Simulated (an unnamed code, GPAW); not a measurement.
# 1T-BiTeI monolayer: dipole along the normal against field, fitted and tested on a withheld row

System: 1T-BiTeI monolayer, 1 I, 1 Bi and 1 Te in the cell. Cell as run: a = 4.420, b = 4.420, c = 21.774 Å, angles 90.0, 90.0, 120.0°, 3 atoms.

Method: unnamed-code plane waves; layer without images along its normal, relaxation of atoms and in-plane cell; induced dipole against applied field (GPAW 26.7.0 and the unnamed code). Settings shared by all rows: cutoff 400 eV. The levels nearest the Fermi level on the mesh lie 1.51 eV apart, so the slab is gapped there: the smearing puts the Fermi level inside the gap, and from either face the ionisation energy is the work function plus 0.81 eV. Both are Kohn-Sham levels on the mesh, and semilocal gaps are too small, so the affinity tends to come out too large and the ionisation energy too small. The layer's cell and atoms come from the relaxation; spin-orbit coupling and temperature are left out.

The table, with one value held back:

```tsv
field (V/Å)	dipole along the normal (e·Å)
-0.2	-0.0785
-0.1	-0.0221
-0.05	0.0061
0	?
0.05	0.0625
0.1	0.0906
0.2	0.1469
0.3	0.2032
```

Fit the rows given and predict the dipole along the normal at field = 0 V/Å.

**Law.** In a weak field the induced dipole is proportional to the field, so the points should lie on a straight line whose intercept is the permanent dipole. In symbols, p = c0 + c1 F, with dipole along the normal in e·Å.

**Fit.** Least squares on 7 rows: the means are 0.0428571 for F and 0.0583857 for the value; the sums about the means are Sxx = 0.182143 and Sxy = 0.102614. So c1 = Sxy/Sxx = 0.563373 and c0 = 0.0583857 − c1 × 0.0428571 = 0.034241.

```tsv
field (V/Å)	computed	fit	computed − fit
-0.2	-0.0785	-0.07843	-0.00007
-0.1	-0.0221	-0.02210	0.00000
-0.05	0.0061	0.00607	0.00003
0.05	0.0625	0.06241	0.00009
0.1	0.0906	0.09058	0.00002
0.2	0.1469	0.14692	-0.00002
0.3	0.2032	0.20325	-0.00005
```

The slope, 0.563 e Å²/V, is the response of the cell; times 14.40 eV Å it is a polarisability volume α of 8.11 Å³. Over the cell's area of 16.92 Å², 4πα/A = 6.02 Å, which in a slab model is d (1 − 1/ε).

**Prediction.** At field = 0 V/Å the law predicts 0.03424 e·Å. The computed value is 0.0341 e·Å, 0.00014 below the prediction. The row lies between fitted rows, so this is an interpolation. The miss is 2.9 times the rms residual of the fit, 0.00005.

Wall times in the study that this comes from, which may hold more runs than are used here (GPAW, whole script, PBE, BiTeI, 3 atoms, k-mesh 9×9, cutoff 400 eV): 8 runs, 19 to 57 s each, on 1 thread of Intel Xeon 6975P-C (Granite Rapids), shared host.

[Logs are printed without paths, hosts, clocks, repeated set-up lines and the standing remarks that a program may print on its own settings, such as how far it seeks lower states.]

[Hosts, paths, dates, database ids (printed as entryN), source tags and the programs' standing remarks are cut or masked in the printed files.]
